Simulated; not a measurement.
Records of electronic-structure calculations.

```xyz
5
Lattice="4.872 0.000 0.000 0.000 4.872 0.000 0.000 0.000 4.872" Properties=species:S:1:pos:R:3 pbc="T T T" subject="CsNbS3 (model cell, started as cubic perovskite with Nb in the octahedra): from the cell to its phonons" method="DFT PBEsol, scalar-relativistic, plane waves, PAW; PAW set soft_1" program="unnamed code" settings_of_one_run="cutoff 420 eV, 8×8×8 k-mesh, 2×2×2 q-mesh, Methfessel-Paxton occupations, smearing width 0.2 eV, PAW set soft 1" cost="4 runs, 4.1 min in all on 4 threads of Arm Neoverse V2, shared host (the runs of this entry)" notes="The structure was built from a prototype and need not be the compound’s stable phase. The program’s warnings: eigensolver not converged and vibrations at or below zero. With no gap, or one that is small against the smearing, the frequencies hang on the k mesh and the smearing, most of all near Kohn anomalies. Spin-orbit coupling is left out, which can matter for the heavy elements here. The PAW files were made for PBE and serve the other functionals too. A phonon run warned that its eigensolver left some bands unconverged in a pass. The starting cell was built on a prototype and not taken from a measurement, so the phase need not exist. These are harmonic frequencies at zero temperature: anharmonic shifts, linewidths and thermal expansion are left out." space_group_after_relaxation_within_0p01_a="Pm-3m" volume_per_atom="23.1 Å³" electronic_character="no gap on this mesh" highest_optical_mode_at_the_zone_centre_no_lo_to_term="288 cm⁻¹" lowest_optical_zone_centre_mode="60.5 cm⁻¹" lowest_mode_on_the_q_mesh_acoustic_modes_at_gamma_apart="-205 cm⁻¹" highest_frequency_on_the_path_or_at_a_solved_wavevector="445 cm⁻¹" imaginary_modes_on_the_2x2x2_q_mesh="yes"
Cs    0.000    0.000    0.000
Nb    2.436    2.436    2.436
S     2.436    2.436    0.000
S     2.436    0.000    2.436
S     0.000    2.436    2.436
```

[Logs are printed without paths, hosts, clocks, repeated set-up lines and the standing remarks that a program may print on its own settings, such as how far it seeks lower states.]

[Hosts, paths, dates, database ids (printed as entryN), source tags and the programs' standing remarks are cut or masked in the printed files.]
